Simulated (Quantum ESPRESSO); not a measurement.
# 2H-MoSSe, 1 layer: a series in the field along the normal, part 3 of 4

Wanted: a table for 2H-MoSSe, 1 layer against the field along the normal, and what can be fitted to it.

Quantum ESPRESSO 7.5; plane-wave DFT, PBE, PseudoDojo fully relativistic norm-conserving pseudopotentials.

So far. Step 2 (Variable-cell relaxation of the reference):  The last row is no step: it is a fresh SCF in the final cell with a new plane-wave basis, +0 meV from the row before.

## (5) Band structure, 0 V/Å

Bands along a path place the edges.

File m0.bands.in:

```
&control
  prefix = 'm0.bands'
  outdir = './out'
  pseudo_dir = './pseudo'
  calculation = 'bands'
  tefield = .true.
  dipfield = .true.
/
&system
  ibrav = 0
  nat = 3
  ntyp = 3
  ecutwfc = 78
  ecutrho = 312
  occupations = 'smearing'
  smearing = 'fd'
  degauss = 0.002
  edir = 3
  emaxpos = 0.97
  eopreg = 0.04
  eamp = 0.0
  noncolin = .true.
  lspinorb = .true.
  nbnd = 42
/
&electrons
  conv_thr = 1e-07
  mixing_beta = 0.4
  electron_maxstep = 120
  mixing_mode = 'local-TF'
/
ATOMIC_SPECIES
  Se  78.9710  Se.dojo-fr-pbe-0.4-standard.upf
  Mo  95.9500  Mo.dojo-fr-pbe-0.4-standard.upf
  S   32.0600  S.dojo-fr-pbe-0.4-standard.upf
CELL_PARAMETERS angstrom
  3.21824305600000 0.00000000000000 0.00000000000000
  -1.60912152800000 2.78708024200000 0.00000000000000
  0.00000000000000 0.00000000000000 20.39307137800000
ATOMIC_POSITIONS crystal
  Se  0.333333333300 0.666666666700 0.420951816100
  Mo  0.000000000000 0.000000000000 0.504718729100
  S   0.333333333300 0.666666666700 0.579816111300
K_POINTS crystal_b
4
  0.0000000000 0.0000000000 0.0000000000 10
  0.5000000000 0.0000000000 0.0000000000 10
  0.3333333333 0.3333333333 0.0000000000 10
  0.0000000000 0.0000000000 0.0000000000 1
```

Launch:

```
> cp -r out/m0.scf.save out/m0.bands.save
> cp out/m0.scf.xml out/m0.bands.xml
> OMP_NUM_THREADS=1 mpirun -n 4 pw.x -nk 4 -in m0.bands.in > m0.bands.out
```

The log of the run:

```text
[banner, memory and clock lines left out]
Program PWSCF v.7.5 starts

          URL

     Presently no symmetry can be used with electric field

     Atomic positions and unit cell read from directory:
     ./out/m0.bands.save/

     G-vector sticks info

     bravais-lattice index     =            0
     lattice parameter (alat)  =       6.0816  a.u.
     unit-cell volume          =    1234.3762 (a.u.)^3
     number of atoms/cell      =            3
     number of atomic types    =            3
     number of electrons       =        36.00
     number of Kohn-Sham states=           42
     kinetic-energy cutoff     =      78.0000  Ry
     charge density cutoff     =     312.0000  Ry
     Exchange-correlation= PBE
                           (   1   4   3   4   0   0   0)
     Non magnetic calculation with spin-orbit

     celldm(1)=   6.081598  celldm(2)=   0.000000  celldm(3)=   0.000000
     celldm(4)=   0.000000  celldm(5)=   0.000000  celldm(6)=   0.000000

     crystal axes: (cart. coord. in units of alat)
               a(1) = (   1.000000   0.000000   0.000000 )
               a(2) = (  -0.500000   0.866025   0.000000 )
               a(3) = (   0.000000   0.000000   6.336710 )

     reciprocal axes: (cart. coord. in units 2 pi/alat)
               b(1) = (  1.000000  0.577350 -0.000000 )
               b(2) = (  0.000000  1.154701  0.000000 )
               b(3) = (  0.000000 -0.000000  0.157811 )

     PseudoPot. # 1 for Se read from file:
     ./pseudo/Se.dojo-fr-pbe-0.4-standard.upf
     Pseudo is Norm-conserving + core correction, Zval = 16.0
     Generated using ONCVPSP code by D. R. Hamann
     Using radial grid of 1214 points, 10 beta functions with:
                l(1) =   0
                l(2) =   0
                l(3) =   1
                l(4) =   1
                l(5) =   1
                l(6) =   1
                l(7) =   2
                l(8) =   2
                l(9) =   2
               l(10) =   2

     PseudoPot. # 2 for Mo read from file:
     ./pseudo/Mo.dojo-fr-pbe-0.4-standard.upf
     Pseudo is Norm-conserving + core correction, Zval = 14.0
     Generated using ONCVPSP code by D. R. Hamann
     Using radial grid of 1640 points, 10 beta functions with:
                l(1) =   0
                l(2) =   0
                l(3) =   1
                l(4) =   1
                l(5) =   1
                l(6) =   1
                l(7) =   2
                l(8) =   2
                l(9) =   2
               l(10) =   2

     PseudoPot. # 3 for S  read from file:
     ./pseudo/S.dojo-fr-pbe-0.4-standard.upf
     Pseudo is Norm-conserving + core correction, Zval =  6.0
     Generated using ONCVPSP code by D. R. Hamann
     Using radial grid of 1146 points, 10 beta functions with:
                l(1) =   0
                l(2) =   0
                l(3) =   1
                l(4) =   1
                l(5) =   1
                l(6) =   1
                l(7) =   2
                l(8) =   2
                l(9) =   2
               l(10) =   2

     atomic species   valence    mass     pseudopotential
     Se               16.00    78.97100     Se( 1.00)
     Mo               14.00    95.95000     Mo( 1.00)
     S                 6.00    32.06000     S ( 1.00)

     No symmetry found

   Cartesian axes

     site n.     atom                  positions (alat units)
         1        Se     tau(   1) = (  -0.0000000   0.5773503   2.6674494  )
         2        Mo     tau(   2) = (   0.0000000   0.0000000   3.1982560  )
         3        S      tau(   3) = (  -0.0000000   0.5773503   3.6741263  )

     number of k points=    31  Fermi-Dirac smearing, width (Ry)=  0.0020
                       cart. coord. in units 2pi/alat
        k(    1) = (   0.0000000   0.0000000   0.0000000), wk =   0.0322581
        k(    2) = (   0.0500000   0.0288675   0.0000000), wk =   0.0322581
        k(    3) = (   0.1000000   0.0577350   0.0000000), wk =   0.0322581
        k(    4) = (   0.1500000   0.0866025   0.0000000), wk =   0.0322581
        k(    5) = (   0.2000000   0.1154701   0.0000000), wk =   0.0322581
        k(    6) = (   0.2500000   0.1443376   0.0000000), wk =   0.0322581
        k(    7) = (   0.3000000   0.1732051   0.0000000), wk =   0.0322581
        k(    8) = (   0.3500000   0.2020726   0.0000000), wk =   0.0322581
        k(    9) = (   0.4000000   0.2309401   0.0000000), wk =   0.0322581
        k(   10) = (   0.4500000   0.2598076   0.0000000), wk =   0.0322581
        k(   11) = (   0.5000000   0.2886751   0.0000000), wk =   0.0322581
        k(   12) = (   0.4833333   0.3175426   0.0000000), wk =   0.0322581
        k(   13) = (   0.4666667   0.3464102   0.0000000), wk =   0.0322581
        k(   14) = (   0.4500000   0.3752777   0.0000000), wk =   0.0322581
        k(   15) = (   0.4333333   0.4041452   0.0000000), wk =   0.0322581
        k(   16) = (   0.4166667   0.4330127   0.0000000), wk =   0.0322581
        k(   17) = (   0.4000000   0.4618802   0.0000000), wk =   0.0322581
        k(   18) = (   0.3833333   0.4907477   0.0000000), wk =   0.0322581
        k(   19) = (   0.3666667   0.5196152   0.0000000), wk =   0.0322581
        k(   20) = (   0.3500000   0.5484828   0.0000000), wk =   0.0322581
        k(   21) = (   0.3333333   0.5773503   0.0000000), wk =   0.0322581
        k(   22) = (   0.3000000   0.5196152   0.0000000), wk =   0.0322581
        k(   23) = (   0.2666667   0.4618802   0.0000000), wk =   0.0322581
        k(   24) = (   0.2333333   0.4041452   0.0000000), wk =   0.0322581
        k(   25) = (   0.2000000   0.3464102   0.0000000), wk =   0.0322581
        k(   26) = (   0.1666667   0.2886751   0.0000000), wk =   0.0322581
        k(   27) = (   0.1333333   0.2309401   0.0000000), wk =   0.0322581
        k(   28) = (   0.1000000   0.1732051   0.0000000), wk =   0.0322581
        k(   29) = (   0.0666667   0.1154701   0.0000000), wk =   0.0322581
        k(   30) = (   0.0333333   0.0577350   0.0000000), wk =   0.0322581
        k(   31) = (   0.0000000   0.0000000   0.0000000), wk =   0.0322581

     Dense  grid:   114817 G-vectors     FFT dimensions: (  36,  36, 225)

     The potential is recalculated from file :
     ./out/m0.bands.save/charge-density

     Adding external electric field

     Computed dipole along edir(3) :
        Dipole               -0.0693 Ry au,         -0.1761 Debye
        Dipole field         -0.0007 Ry au,

        Potential amp.        0.0522 Ry
        Total length         36.9958 bohr

     Starting wfcs are   46 randomized atomic wfcs

     Band Structure Calculation
     Davidson diagonalization with overlap

     ethr =  2.78E-10,  avg # of iterations = 38.8

[...]
-34.3488 -34.3458 -12.6349 -12.6186 -12.3347 -12.3245  -5.9453  -5.9309
    -5.1959  -5.1682  -4.1767  -4.1548  -3.3496  -3.2994  -2.2253  -2.1802
    -1.8160  -1.7464  -0.6581  -0.5414   1.8630   1.9127   2.3474   2.4630
     3.4689   3.4898

          k = 0.4333 0.4041 0.0000 ( 14318 PWs)   bands (ev):

   -61.0199 -61.0199 -48.2583 -48.2580 -48.2107 -48.2105 -47.3737 -47.3735
   -47.3354 -47.3350 -47.3120 -47.3119 -36.9039 -36.8913 -34.4956 -34.4810
   -34.3572 -34.3542 -12.6031 -12.5822 -12.3140 -12.3005  -5.8428  -5.8244
    -5.2390  -5.2053  -4.1534  -4.1238  -3.3838  -3.3212  -2.3145  -2.1991
    -2.1182  -2.0909  -0.6142  -0.4919   1.8235   1.8711   2.4268   2.5551
     3.2627   3.2758

          k = 0.4167 0.4330 0.0000 ( 14302 PWs)   bands (ev):

   -61.0193 -61.0193 -48.2583 -48.2580 -48.2107 -48.2105 -47.3737 -47.3734
   -47.3355 -47.3350 -47.3120 -47.3118 -36.9065 -36.8913 -34.4935 -34.4745
   -34.3664 -34.3643 -12.5654 -12.5406 -12.2898 -12.2732  -5.7162  -5.6957
    -5.2890  -5.2539  -4.1284  -4.0906  -3.4002  -3.3272  -2.6353  -2.5297
    -2.1920  -2.1844  -0.5767  -0.4478   1.7587   1.7977   2.5293   2.6546
     3.0568   3.0861

          k = 0.4000 0.4619 0.0000 ( 14298 PWs)   bands (ev):

   -61.0187 -61.0187 -48.2582 -48.2579 -48.2108 -48.2104 -47.3736 -47.3733
   -47.3356 -47.3349 -47.3120 -47.3118 -36.9089 -36.8916 -34.4912 -34.4672
   -34.3758 -34.3754 -12.5249 -12.4972 -12.2641 -12.2445  -5.5776  -5.5599
    -5.3276  -5.3029  -4.1080  -4.0616  -3.3953  -3.3144  -3.0089  -2.9123
    -2.2375  -2.2251  -0.5349  -0.3981   1.6728   1.7018   2.6273   2.7184
     2.9036   2.9703

          k = 0.3833 0.4907 0.0000 ( 14300 PWs)   bands (ev):

   -61.0181 -61.0181 -48.2582 -48.2579 -48.2108 -48.2104 -47.3736 -47.3733
   -47.3356 -47.3349 -47.3120 -47.3118 -36.9111 -36.8921 -34.4892 -34.4595
   -34.3872 -34.3839 -12.4853 -12.4556 -12.2394 -12.2172  -5.5118  -5.4576
    -5.3133  -5.2635  -4.1058  -4.0515  -3.3793  -3.3556  -3.3153  -3.2220
    -2.2937  -2.2789  -0.4842  -0.3383   1.5760   1.5952   2.6454   2.6772
     2.8711   2.9991

          k = 0.3667 0.5196 0.0000 ( 14318 PWs)   bands (ev):

   -61.0176 -61.0176 -48.2582 -48.2578 -48.2108 -48.2104 -47.3736 -47.3732
   -47.3357 -47.3349 -47.3120 -47.3118 -36.9129 -36.8927 -34.4877 -34.4520
   -34.3981 -34.3903 -12.4512 -12.4204 -12.2184 -12.1938  -5.5374  -5.4707
    -5.1773  -5.1033  -4.1512  -4.0998  -3.6168  -3.5590  -3.3277  -3.2191
    -2.3569  -2.3400  -0.4284  -0.2730   1.4819   1.4939   2.5892   2.6070
     2.9437   3.0841

          k = 0.3500 0.5485 0.0000 ( 14318 PWs)   bands (ev):

   -61.0173 -61.0173 -48.2582 -48.2578 -48.2108 -48.2104 -47.3735 -47.3732
   -47.3357 -47.3349 -47.3120 -47.3118 -36.9141 -36.8932 -34.4870 -34.4458
   -34.4066 -34.3944 -12.4272 -12.3960 -12.2038 -12.1777  -5.5696  -5.5032
    -5.0222  -4.9272  -4.2644  -4.2422  -3.7286  -3.6952  -3.2942  -3.1777
    -2.4127  -2.3925  -0.3807  -0.2171   1.4081   1.4198   2.5481   2.5621
     3.0128   3.1540

          k = 0.3333 0.5774 0.0000 ( 14322 PWs)   bands (ev):

   -61.0172 -61.0172 -48.2582 -48.2578 -48.2108 -48.2104 -47.3735 -47.3732
   -47.3357 -47.3349 -47.3120 -47.3118 -36.9145 -36.8934 -34.4869 -34.4432
   -34.4101 -34.3957 -12.4181 -12.3869 -12.1984 -12.1717  -5.5829  -5.5167
    -4.9468  -4.8323  -4.3493  -4.3345  -3.7482  -3.7265  -3.2790  -3.1586
    -2.4368  -2.4147  -0.3605  -0.1935   1.3785   1.3921   2.5355   2.5482
     3.0404   3.1815

          k = 0.3000 0.5196 0.0000 ( 14316 PWs)   bands (ev):

   -61.0178 -61.0177 -48.2582 -48.2578 -48.2108 -48.2104 -47.3736 -47.3732
   -47.3357 -47.3349 -47.3120 -47.3118 -36.9125 -36.8922 -34.4860 -34.4493
   -34.3999 -34.3913 -12.4624 -12.4309 -12.2239 -12.1993  -5.5184  -5.4509
    -5.1397  -5.0681  -4.0781  -4.0532  -3.6971  -3.6669  -3.3447  -3.2388
    -2.3332  -2.3089  -0.4529  -0.2984   1.4915   1.5031   2.5599   2.5813
     2.9199   3.0592

          k = 0.2667 0.4619 0.0000 ( 14321 PWs)   bands (ev):

   -61.0197 -61.0197 -48.2583 -48.2580 -48.2108 -48.2104 -47.3737 -47.3734
   -47.3356 -47.3349 -47.3121 -47.3118 -36.9058 -36.8880 -34.4796 -34.4538
   -34.3822 -34.3811 -12.6091 -12.5777 -12.3040 -12.2822  -5.3614  -5.3226
    -5.2209  -5.2055  -3.8570  -3.8319  -3.5025  -3.4270  -3.3694  -3.3388
    -2.0983  -2.0530  -0.6640  -0.5282   1.6853   1.7038   2.4788   2.5454
     2.7278   2.8105

          k = 0.2333 0.4041 0.0000 ( 14341 PWs)   bands (ev):

   -61.0231 -61.0231 -48.2585 -48.2582 -48.2108 -48.2105 -47.3740 -47.3738
   -47.3354 -47.3349 -47.3122 -47.3119 -36.8942 -36.8799 -34.4650 -34.4494
   -34.3679 -34.3635 -12.8573 -12.8292 -12.4318 -12.4095  -5.3309  -5.2944
    -4.8993  -4.8411  -3.8946  -3.8622  -3.5543  -3.4792  -2.9178  -2.8611
    -1.8367  -1.7685  -0.8506  -0.7289   1.6779   1.7064   2.2670   2.3211
     2.6677   2.6893

          k = 0.2000 0.3464 0.0000 ( 14375 PWs)   bands (ev):

   -61.0277 -61.0277 -48.2588 -48.2586 -48.2109 -48.2105 -47.3745 -47.3743
   -47.3353 -47.3349 -47.3125 -47.3121 -36.8785 -36.8679 -34.4432 -34.4363
   -34.3523 -34.3443 -13.1780 -13.1552 -12.5903 -12.5667  -5.1961  -5.1501
    -4.4056  -4.3401  -4.0292  -3.9730  -3.5342  -3.4622  -2.4511  -2.3686
    -1.6270  -1.5364  -0.9313  -0.8321   1.4808   1.5235   2.1527   2.1893
     2.5210   2.5743

          k = 0.1667 0.2887 0.0000 ( 14403 PWs)   bands (ev):

   -61.0333 -61.0333 -48.2591 -48.2590 -48.2110 -48.2106 -47.3750 -47.3748
   -47.3351 -47.3349 -47.3127 -47.3123 -36.8601 -36.8532 -34.4194 -34.4179
   -34.3322 -34.3231 -13.5286 -13.5110 -12.7607 -12.7371  -5.0644  -5.0097
    -4.1307  -4.1082  -3.8090  -3.7544  -3.3706  -3.3172  -2.0949  -2.0114
    -1.5038  -1.3875  -0.9013  -0.8387   1.4338   1.4460   2.0676   2.1160
     2.3514   2.4334

          k = 0.1333 0.2309 0.0000 ( 14403 PWs)   bands (ev):

   -61.0392 -61.0392 -48.2595 -48.2594 -48.2110 -48.2106 -47.3755 -47.3754
   -47.3350 -47.3348 -47.3129 -47.3125 -36.8411 -36.8372 -34.4008 -34.3988
   -34.3051 -34.2980 -13.8679 -13.8546 -12.9251 -12.9035  -5.1383  -5.0995
    -3.9675  -3.9387  -3.3716  -3.2930  -2.9678  -2.9547  -1.9902  -1.9640
    -1.3924  -1.2347  -0.7764  -0.7278   1.5500   1.5756   2.1139   2.1723
     2.2277   2.3268

          k = 0.1000 0.1732 0.0000 ( 14401 PWs)   bands (ev):

   -61.0448 -61.0448 -48.2598 -48.2598 -48.2110 -48.2107 -47.3760 -47.3759
   -47.3348 -47.3348 -47.3131 -47.3127 -36.8239 -36.8222 -34.3876 -34.3860
   -34.2731 -34.2694 -14.1631 -14.1533 -13.0683 -13.0504  -5.3708  -5.3485
    -3.6080  -3.5806  -3.0292  -2.9211  -2.5779  -2.5698  -2.0071  -1.9615
    -1.3352  -1.1659  -0.5815  -0.5409   1.8059   1.8388   2.2009   2.2679
     2.3619   2.4108

          k = 0.0667 0.1155 0.0000 ( 14419 PWs)   bands (ev):

   -61.0494 -61.0493 -48.2601 -48.2601 -48.2110 -48.2108 -47.3764 -47.3764
   -47.3347 -47.3347 -47.3132 -47.3130 -36.8104 -36.8098 -34.3796 -34.3787
   -34.2433 -34.2421 -14.3898 -14.3832 -13.1782 -13.1654  -5.6057  -5.5929
    -3.2108  -3.1816  -2.7065  -2.6179  -2.5540  -2.5183  -1.7770  -1.7012
    -1.3614  -1.2167  -0.4328  -0.4018   2.2019   2.2255   2.3340   2.3886
     2.6100   2.6535

          k = 0.0333 0.0577 0.0000 ( 14431 PWs)   bands (ev):

   -61.0523 -61.0523 -48.2603 -48.2603 -48.2110 -48.2109 -47.3767 -47.3767
   -47.3347 -47.3347 -47.3133 -47.3131 -36.8018 -36.8017 -34.3755 -34.3751
   -34.2225 -34.2223 -14.5316 -14.5283 -13.2461 -13.2394  -5.7672  -5.7611
    -2.8752  -2.8499  -2.6837  -2.6696  -2.4145  -2.3035  -1.5696  -1.5020
    -1.3791  -1.3189  -0.3692  -0.3505   2.4755   2.5085   2.6302   2.6804
     2.6902   2.7167

          k = 0.0000 0.0000 0.0000 ( 14419 PWs)   bands (ev):

   -61.0534 -61.0534 -48.2604 -48.2604 -48.2109 -48.2109 -47.3768 -47.3768
   -47.3346 -47.3346 -47.3133 -47.3133 -36.7989 -36.7989 -34.3741 -34.3741
   -34.2151 -34.2151 -14.5788 -14.5788 -13.2670 -13.2670  -5.8222  -5.8222
    -2.7358  -2.7358  -2.6986  -2.6986  -2.2714  -2.2714  -1.4912  -1.4912
    -1.3599  -1.3599  -0.3490  -0.3490   2.5505   2.5505   2.6471   2.6471
     2.8513   2.8513

     XML data file, pseudopotentials, collected wavefunctions

                                        0.00s GPU  (     345 calls)
```

Elapsed: 2.7 min, on 4 MPI ranks of Arm Neoverse V1, shared host; peak memory 0.87 GiB; 11 min of CPU time.

Numbers from this step:

```
valence top, on the run's zero : -0.1935 eV
```

Band numbers count within the set of bands kept for display. The electronic bands at the labelled points (eV, zero at the highest filled level of the SCF mesh; v1 is the highest filled band, c1 the lowest empty one):

| point | v4 | v3 | v2 | v1 | c1 | c2 | c3 | c4 |
| --- | --- | --- | --- | --- | --- | --- | --- | --- |
| Γ | -1.17 | -1.17 | -0.16 | -0.16 | 2.74 | 2.74 | 2.84 | 2.84 |
| halfway | -1.42 | -1.40 | -0.77 | -0.76 | 1.83 | 1.86 | 2.30 | 2.31 |
| M | -0.80 | -0.80 | -0.69 | -0.69 | 2.09 | 2.09 | 2.50 | 2.50 |
| halfway | -2.00 | -1.99 | -0.38 | -0.25 | 1.95 | 1.99 | 2.72 | 2.85 |
| K | -2.24 | -2.22 | -0.17 | 0.00 | 1.57 | 1.59 | 2.73 | 2.74 |
| halfway | -1.31 | -1.19 | -0.71 | -0.65 | 1.63 | 1.64 | 2.26 | 2.31 |
| Γ | -1.17 | -1.17 | -0.16 | -0.16 | 2.74 | 2.74 | 2.84 | 2.84 |

Along this path the valence top lies at K and the conduction bottom at K.

## (6) Ground state, 0.1 V/Å

File m1.scf.in:

```
&control
  prefix = 'm1.scf'
  outdir = './out'
  pseudo_dir = './pseudo'
  calculation = 'scf'
  tprnfor = .true.
  tefield = .true.
  dipfield = .true.
/
&system
  ibrav = 0
  nat = 3
  ntyp = 3
  ecutwfc = 78
  ecutrho = 312
  occupations = 'smearing'
  smearing = 'fd'
  degauss = 0.002
  edir = 3
  emaxpos = 0.97
  eopreg = 0.04
  eamp = 0.00194469
  noncolin = .true.
  lspinorb = .true.
  nbnd = 42
/
&electrons
  conv_thr = 1e-09
  mixing_beta = 0.4
  electron_maxstep = 120
  mixing_mode = 'plain'
  startingpot = 'file'
/
ATOMIC_SPECIES
  Se  78.9710  Se.dojo-fr-pbe-0.4-standard.upf
  Mo  95.9500  Mo.dojo-fr-pbe-0.4-standard.upf
  S   32.0600  S.dojo-fr-pbe-0.4-standard.upf
CELL_PARAMETERS angstrom
  3.21824305600000 0.00000000000000 0.00000000000000
  -1.60912152800000 2.78708024200000 0.00000000000000
  0.00000000000000 0.00000000000000 20.39307137800000
ATOMIC_POSITIONS crystal
  Se  0.333333333300 0.666666666700 0.420951816100
  Mo  0.000000000000 0.000000000000 0.504718729100
  S   0.333333333300 0.666666666700 0.579816111300
K_POINTS automatic
  6 6 1 0 0 0
```

Launch:

```
> cp -r out/m0.scf.save out/m1.scf.save
> OMP_NUM_THREADS=1 mpirun -n 4 pw.x -nk 2 -in m1.scf.in > m1.scf.out
```

The log of the run:

```text
[banner, memory and clock lines left out]
Program PWSCF v.7.5 starts
[...]
number of electrons       =        36.00
     number of Kohn-Sham states=           42
     kinetic-energy cutoff     =      78.0000  Ry
     charge density cutoff     =     312.0000  Ry
[...]
number of k points=    20  Fermi-Dirac smearing, width (Ry)=  0.0020
[...]
Dense  grid:   114817 G-vectors     FFT dimensions: (  36,  36, 225)
     The initial density is read from file :
[...]
Starting wfcs are   46 randomized atomic wfcs
[...]
estimated scf accuracy    <       0.00977991 Ry
[...]
estimated scf accuracy    <       0.12792549 Ry
[...]
estimated scf accuracy    <       0.00016876 Ry
[...]
estimated scf accuracy    <       0.00000773 Ry
[...]
estimated scf accuracy    <       0.00000410 Ry
[...]
estimated scf accuracy    <       0.00000027 Ry
[...]
estimated scf accuracy    <       0.00000023 Ry
[...]
estimated scf accuracy    <          4.2E-09 Ry
[...]
Computed dipole along edir(3) :
        Dipole               -0.0190 Ry au,         -0.0482 Debye
        Dipole field         -0.0002 Ry au,
        E field amplitude [Ha a.u.]:  1.9447E-03
        Potential amp.        0.1582 Ry
        Total length         36.9958 bohr
[...]
the Fermi energy is     0.6865 ev
!    total energy              =    -405.21704029 Ry
     estimated scf accuracy    <          9.3E-10 Ry
     smearing contrib. (-TS)   =      -0.00000000 Ry
     internal energy E=F+TS    =    -405.21704029 Ry
[...]
one-electron contribution =   -2146.55424290 Ry
     hartree contribution      =    1070.83714566 Ry
     xc contribution           =     -75.44894330 Ry
     ewald contribution        =     745.94892280 Ry
     electric field correction =       0.00007745 Ry
     convergence has been achieved in   9 iterations
[...]
Total force =     0.008922     Total SCF correction =     0.000257
[...]
```

Elapsed: 2.7 min, on 4 MPI ranks; peak memory 1.1 GiB; 11 min of CPU time.

This step gave:

- free energy: -5513.2587 eV
- Fermi energy: 0.6865 eV
- dipole along the normal: -0.01003 e·Å
- valence top, on the run's zero: -0.1845 eV
- conduction bottom, on the run's zero: 1.388 eV
- gap by band count: 1.573 eV

[end of part 3 of 4]

[Logs are printed without paths, hosts, clocks, repeated set-up lines and the standing remarks that a program may print on its own settings, such as how far it seeks lower states.]

[Hosts, paths, dates, database ids (printed as entryN), source tags and the programs' standing remarks are cut or masked in the printed files.]

[Maps of the electrostatic potential energy from the unnamed code leave out the sawtooth potential of an applied field or a dipole correction, so their vacuum need not be flat; planar profiles and work functions include it.]
